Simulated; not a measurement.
Entries from a set of simulations; values are calculated unless marked as measured.

```json
{"subject": "Hf2NOS MXene bilayer (like faces together) in a perpendicular field", "lattice_ang": [[3.2989, 0.0, 0.0], [-1.6495, 2.8569, -0.0], [0.0, 0.0, 30.6427]], "atoms": [["S", 0.3333, 0.6667, 0.2937], ["Hf", 0.6667, 0.3333, 0.3455], ["N", 0.0, 1.0, 0.3893], ["Hf", 0.3333, 0.6667, 0.4308], ["O", 0.6667, 0.3333, 0.4619], ["S", 0.6667, 0.3333, 0.7063], ["Hf", 1.0, 1.0, 0.6546], ["N", 0.3333, 0.6667, 0.6106], ["Hf", 0.6667, 0.3333, 0.5688], ["O", 1.0, 1.0, 0.5389]], "method": "plane-wave DFT, PBE-D4, built-in PAW (and 2 further levels or steps)", "program": "unnamed code", "settings_of_one_run": "cutoff 420 eV, 18×18×1 k-mesh, Fermi-Dirac occupations, smearing width 0.02585 eV, 2 layers, stack Hf2NOS MXene bilayer (like faces together), PAW set soft 2", "cost": "10 runs, 33 min in all on 4 threads of Arm Neoverse V1, shared host (the runs of this entry)", "notes": "The program’s warnings: xc potential rough in thin density. There is no gap over 0.03 eV, with or without the field. The first relaxation ran with spin and lost its moment, and the later runs have none; other magnetic states were not tried. Spin-orbit coupling is left out, which matters for the bands of elements this heavy. The MXene’s terminations sit over the metal atoms of its far layer; the site over carbon or nitrogen, which some compounds prefer, was not run.", "results": {"gap_without_field": "none", "work_function_upper_face": "5.39 eV", "step_between_the_vacuum_levels": "-0.0527 eV", "equivalent_conductor_thickness_atoms_held": "14.5 Å", "equivalent_conductor_thickness_atoms_relaxed": "14.6 Å"}}
```

[Logs are printed without paths, hosts, clocks, repeated set-up lines and the standing remarks that a program may print on its own settings, such as how far it seeks lower states.]

[Hosts, paths, dates, database ids (printed as entryN), source tags and the programs' standing remarks are cut or masked in the printed files.]

[Maps of the electrostatic potential energy from the program leave out the sawtooth potential of an applied field or a dipole correction, so their vacuum need not be flat; planar profiles and work functions include it.]
